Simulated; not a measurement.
# AgRh in the L10 ordering: electron–phonon coupling and resistivity, part 3 of 4

Aim: how strongly do electrons couple to phonons in AgRh in the L10 ordering, and what resistivity does that give?

DFT PBE, scalar-relativistic, plane waves, PAW.

So far, highest frequency, solved or plainly interpolated (cm⁻¹): step 4 (lattice stability: q 2×2×1, k 6×6×4) 206; step 5 (k-mesh 9×9×6, q mesh 3×3×2) 220. The relaxed cell has a = 2.731, c = 4.245 Å (conventional setting).

The structure was built from a prototype and need not be the compound's stable phase.

### Step 6. Resistivity: q 3×3×2, k 9×9×6, scattering 12×12×8

Phonons, couplings and the Boltzmann equation in one run.

The input, input.yaml:

```yaml
crystal:
  lattice:
    - [2.7308126265, 0.0, 0.0]
    - [0.0, 2.7308126265, 0.0]
    - [0.0, 0.0, 4.2450357984]
  atoms:
    - { symbol: Ag, position: [0.0, 0.0, 0.0] }
    - { symbol: Rh, position: [0.5, 0.5, 0.5] }
kpoints:
  mp_grid: { grid: [9, 9, 6] }
hamiltonian:
  xc: pbe
scf:
  occupations: { method: methfessel_paxton, width: 0.2 }
output:
  eigenvalues: true
phonons:
  method: dfpt
  qmesh: [3, 3, 2]
  temperatures: { t_max: 1000, t_step: 50 }
  qpath:
    path:
      - [[0.0, 0.0, 0.0], [0.0, 0.5, 0.0], [0.5, 0.5, 0.0], [0.0, 0.0, 0.0], [0.0, 0.0, 0.5], [0.0, 0.5, 0.5], [0.5, 0.5, 0.5], [0.0, 0.0, 0.5]]
      - [[0.0, 0.5, 0.0], [0.0, 0.5, 0.5]]
      - [[0.5, 0.5, 0.0], [0.5, 0.5, 0.5]]
    npoints: 10
  electrical_resistivity:
    mesh: [12, 12, 8]
    temperatures: [20.0, 50.0, 77.0, 100.0, 150.0, 200.0, 300.0, 400.0, 600.0, 800.0]
```

Run with:

```
$ dft run input.yaml --threads 4 --pin off --max-ram 8192MiB --backend cpu --events-out ev --progress --plain --runs-dir out
```

Numbers of over 12 decimals in the logs are rounded to 6 here.

Log:

```text
[...]
Crystal: 2 atoms, lattice volume = 31.657 Å³
Basis set: ecut = 420 eV, 651 PW (Γ), exchange–correlation on 40×40×60 points (8 copies of the dense FFT grid, shifted against one another)
Bands: 22, of which v1, the nominal top of the filled ones, is band 18 counted from 1 (17 counted from 0)
Symmetry: 16 space group operations
k-points: 60 of 486
[...]
SCF iter   1: F=—  HF=-13992.748960 eV  |F-HF|=—  |Δ(HF+E_count)|=         —  Δρ=1.26e-2  dr2=1.76e-2  ethr=1.77e-3  ⟨swp⟩=4.2  Hψ=4804  notcnv=0
[...]
SCF iter  10: F=-13992.746793 eV  HF=-13992.746793 eV  |F-HF|=3.64e-12  |Δ(HF+E_count)|=  1.82e-12  S|Δr|=    0.00e0  Δρ=2.20e-7  dr2=9.01e-12  ethr=1.00e-12  ⟨swp⟩=5.2  Hψ=5517  notcnv=0
SCF 1 converged in 10 iterations: F = -13992.746793 eV  dr2 = 9.01e-12
[...]
SCF iter   3: F=-13992.746793 eV  HF=-13992.746793 eV  |F-HF|=3.64e-12  |Δ(HF+E_count)|=  1.82e-12  S|Δr|=    0.00e0  Δρ=1.76e-7  dr2=4.06e-12  ethr=1.00e-12  ⟨swp⟩=3.4  Hψ=3360  notcnv=0
SCF 2 converged in 3 iterations: F = -13992.746793 eV  dr2 = 4.06e-12
[...]
SCF iter   1: F=—  HF=-13992.748960 eV  |F-HF|=—  |Δ(HF+E_count)|=         —  Δρ=1.26e-2  dr2=1.76e-2  ethr=1.77e-3  ⟨swp⟩=4.2  Hψ=4804  notcnv=0
[...]
SCF iter  10: F=-13992.746793 eV  HF=-13992.746793 eV  |F-HF|=1.82e-12  |Δ(HF+E_count)|=  1.82e-12  S|Δr|=    0.00e0  Δρ=2.21e-7  dr2=9.04e-12  ethr=1.00e-12  ⟨swp⟩=2.5  Hψ=2801  notcnv=0
SCF 3 converged in 10 iterations: F = -13992.746793 eV  dr2 = 9.04e-12
[...]
SCF converged after 10 iterations
[...]
Free energy (F): -13992.746793 eV
[...]
Internal energy: -13992.743376 eV  (E = F + TS)
E sigma→0 (E₀):  -13992.745939 eV
Entropy (-TS):   -0.003417 eV (-1.709 meV/atom)
Fermi energy:    18.547850 eV
[...]
--- Band table (eV; the first three rows and the last of 60) ---
  k-point 0: bands = [... 14 lower, 15.6271, 16.3902, 18.7084, 18.7084, 19.0704, 20.1288, 26.4241, 31.7681]
  k-point 1: bands = [... 14 lower, 15.6337, 16.2071, 18.5554, 18.5554, 18.9968, 19.0590, 27.9973, 32.2928]
  k-point 2: bands = [... 14 lower, 15.5904, 15.6469, 17.3494, 18.2445, 18.2445, 19.0362, 31.0835, 33.7216]
  k-point 59: bands = [... 14 lower, 15.8320, 16.5203, 18.0317, 19.8751, 24.8080, 25.3380, 26.4838, 26.9054]
[...]
ASR residual: 6.645e-5 → 0.000e0 eV/Å²; symmetrization residual: 3.775e-7 eV/Å²
  ASR residual per site (eV/Å²): 4.97e-5 6.65e-5
  Γ frequencies (cm⁻¹): 0.00 0.00 0.00 129.66 129.66 204.68
--- Phonons (arbitrary-q DFPT): 6 irreducible q on the 3×3×2 mesh ---
[...]
interpolated dispersion: 93 rows × 6 modes
[...]
--- Electrical resistivity: potentials and phonons of a 3×3×2 supercell ---
  scattering by harmonic phonons alone, with no dipole-dipole term; scattering by other electrons, impurities, surfaces and spin disorder is left out, and so is spin–orbit coupling
  the resistivity is that of a variational response, whose dependence on the energy is improved iteratively
  at the Fermi level of each mesh (of a tensor a third of its trace):
           mesh   spin    states/(eV spin)  plasma energy (eV)         λ      λ_tr    ħω_log (meV)
        12×12×8                     2.2842              6.1992    0.4556    0.7709          11.966
          6×6×4                     2.3153              6.4810    0.6018    1.1055          12.295
  resistivity on the deck's mesh, µΩ·cm:
     T (K)       trace/3  mesh converged            xx            yy            zz    lowest order   relaxation time
     20.00     6.9281e-2              no     5.8035e-2     5.8035e-2     9.1773e-2       1.3273e-1         7.6022e-2
     50.00      1.4527e0              no      1.2875e0      1.2875e0      1.7830e0        2.1116e0          1.5099e0
     77.00      3.4127e0              no      3.0343e0      3.0343e0      4.1694e0        4.6047e0          3.5598e0
    100.00      5.0866e0              no      4.5238e0      4.5238e0      6.2123e0        6.7130e0          5.3152e0
    150.00      8.5126e0              no      7.5608e0      7.5608e0      1.0416e1        1.1077e1          8.9056e0
    200.00      1.1737e1              no      1.0400e1      1.0400e1      1.4412e1        1.5225e1          1.2280e1
    300.00      1.7899e1              no      1.5765e1      1.5765e1      2.2166e1        2.3182e1          1.8714e1
    400.00      2.3871e1              no      2.0889e1      2.0889e1      2.9834e1        3.0898e1          2.4927e1
    600.00      3.5441e1              no      3.0637e1      3.0637e1      4.5050e1        4.5935e1          3.6900e1
    800.00      4.6365e1              no      3.9725e1      3.9725e1      5.9646e1        6.0518e1          4.8125e1
  mean free path at 20 K (of a tensor a third of its trace): 1232 nm by what each carries, 830 by the Fermi surface alone
  Hall coefficient in a weak field at 20 K (a third of the trace): -6.511e-11 m³/C (how far it moves between the two finest meshes is not known); by each state's relaxation time: -7.495e-11 m³/C; by a constant relaxation time: -6.660e-11 m³/C
[...]
the resistivity times a path that all electrons share, by the Fermi surface of the deck's mesh alone (a third of the trace): 5.693e-16 Ω·m²
  not converged in the mesh (λ; λ_tr; the resistivity at 20 K by 58.10 %; the resistivity at 50 K by 61.95 %; the resistivity at 77 K by 60.42 %; the resistivity at 100 K by 59.42 %; the resistivity at 150 K by 57.42 %; the resistivity at 200 K by 55.54 %; the resistivity at 300 K by 52.63 %; the resistivity at 400 K by 50.71 %; the resistivity at 600 K by 48.45 %; the resistivity at 800 K by 47.57 %): between neighb [...]
  vibrations of 18 cells: unjudged by the run; compare a larger repeat
  the changes of the potential over all sites missed a rigid shift's by 0.00 % (the site terms' by 0.01 %)
```

The job ended after 2.9 min (4 threads of Intel Xeon Platinum 8488C (Sapphire Rapids), shared host; peak memory 2.2 GiB; 11 min of CPU time).

This step gave:

| Quantity | Value |
| --- | --- |
| resistivity at 300 K | 17.9 μΩ cm, mean of the axes |
| coupling constant λ | 0.4556 |
| density of states at the Fermi level | 2.284 states/eV a spin and cell |
| log mean phonon energy ħω_log | 11.97 meV |
| transport coupling constant λ_tr | 0.8615, 0.8615, 0.5899 (xx, yy, zz) |
| Drude plasma energy | 6.74, 6.74, 4.942 eV (xx, yy, zz) |
| resistivity times mean free path | 4.972, 4.972, 7.137 × 10⁻¹⁶ Ω m² (xx, yy, zz) |
| second-moment phonon energy ħω₂ | 13.39 meV, from the broadened α²F curve |
| coupling λ by branch | 0.147, 0.118, 0.093, 0.0643, 0.0221, 0.0118 (branches by rank of frequency) |

Some points of the scattering mesh along the symmetry lines, up to three branches each (those of largest λ), at most 39 rows; the frequencies are those of the scattering step, which can differ from the solved and plainly interpolated ones; single rows converge slowly. Mode couplings:

| q1 | q2 | q3 | branch | ħω (meV) | λ_q | half width (meV) |
| --- | --- | --- | --- | --- | --- | --- |
| 0 | 0.5 | 0 | 2 | 11.35 | 0.121 | 0.112 |
| 0 | 0.5 | 0 | 3 | 15.56 | 0.0824 | 0.143 |
| 0 | 0.5 | 0 | 4 | 16.3 | 0.193 | 0.369 |
| 0.4167 | 0.5 | 0 | 1 | 15.14 | 0.235 | 0.386 |
| 0.4167 | 0.5 | 0 | 2 | 15.25 | 0.162 | 0.27 |
| 0.4167 | 0.5 | 0 | 4 | 17.77 | 0.178 | 0.403 |
| 0.0833 | 0.0833 | 0 | 1 | 3.85 | 0.327 | 0.0348 |
| 0.0833 | 0.0833 | 0 | 2 | 3.96 | 0.0747 | 0.00842 |
| 0.0833 | 0.0833 | 0 | 5 | 16.36 | 0.0395 | 0.0759 |
| 0 | 0 | 0.5 | 1 | 10.49 | 0.0449 | 0.0355 |
| 0 | 0 | 0.5 | 2 | 10.49 | 0.0449 | 0.0355 |
| 0 | 0 | 0.5 | 5 | 17.59 | 0.0547 | 0.121 |
| 0 | 0.5 | 0.5 | 1 | 5.8 | 0.329 | 0.0796 |
| 0 | 0.5 | 0.5 | 3 | 12.04 | 0.121 | 0.125 |
| 0 | 0.5 | 0.5 | 4 | 13.72 | 0.162 | 0.219 |
| 0.4167 | 0.5 | 0.5 | 1 | 13.26 | 0.166 | 0.21 |
| 0.4167 | 0.5 | 0.5 | 2 | 14.67 | 0.345 | 0.532 |
| 0.4167 | 0.5 | 0.5 | 3 | 14.98 | 0.232 | 0.374 |
| 0.0833 | 0.0833 | 0.5 | 1 | 10.1 | 0.0433 | 0.0317 |
| 0.0833 | 0.0833 | 0.5 | 2 | 10.54 | 0.0926 | 0.0737 |
| 0.0833 | 0.0833 | 0.5 | 3 | 11.09 | 0.0478 | 0.0422 |
| 0 | 0.5 | 0.375 | 1 | 7.09 | 0.26 | 0.0939 |
| 0 | 0.5 | 0.375 | 3 | 11.94 | 0.138 | 0.141 |
| 0 | 0.5 | 0.375 | 4 | 13.96 | 0.175 | 0.245 |
| 0.5 | 0.5 | 0.5 | 1 | 14.73 | 0.387 | 0.603 |
| 0.5 | 0.5 | 0.5 | 2 | 15.17 | 0.25 | 0.412 |
| 0.5 | 0.5 | 0.5 | 3 | 15.17 | 0.25 | 0.412 |

The self-energy step met imaginary modes, so this run fell back to plain Fourier phonons and is not comparable with runs that kept it. Some states were left unconverged by the eigensolver. By its own test the run is not converged in the mesh. λ = 0.456 and 17.9 μΩ cm at 300 K. The run's own test puts 53 % between its two finest meshes on the component of the resistivity at 300 K that moves most, so it is not converged. By the run's own test λ moves by 32 % between its two finest scattering meshes. A coarser mesh gave an imaginary mode at a wavevector that this mesh lacks.

(Part 3 of 4 ends here.)

[Logs are printed without paths, hosts, clocks, repeated set-up lines and the standing remarks that a program may print on its own settings, such as how far it seeks lower states.]

[Hosts, paths, dates, database ids (printed as entryN), source tags and the programs' standing remarks are cut or masked in the printed files.]
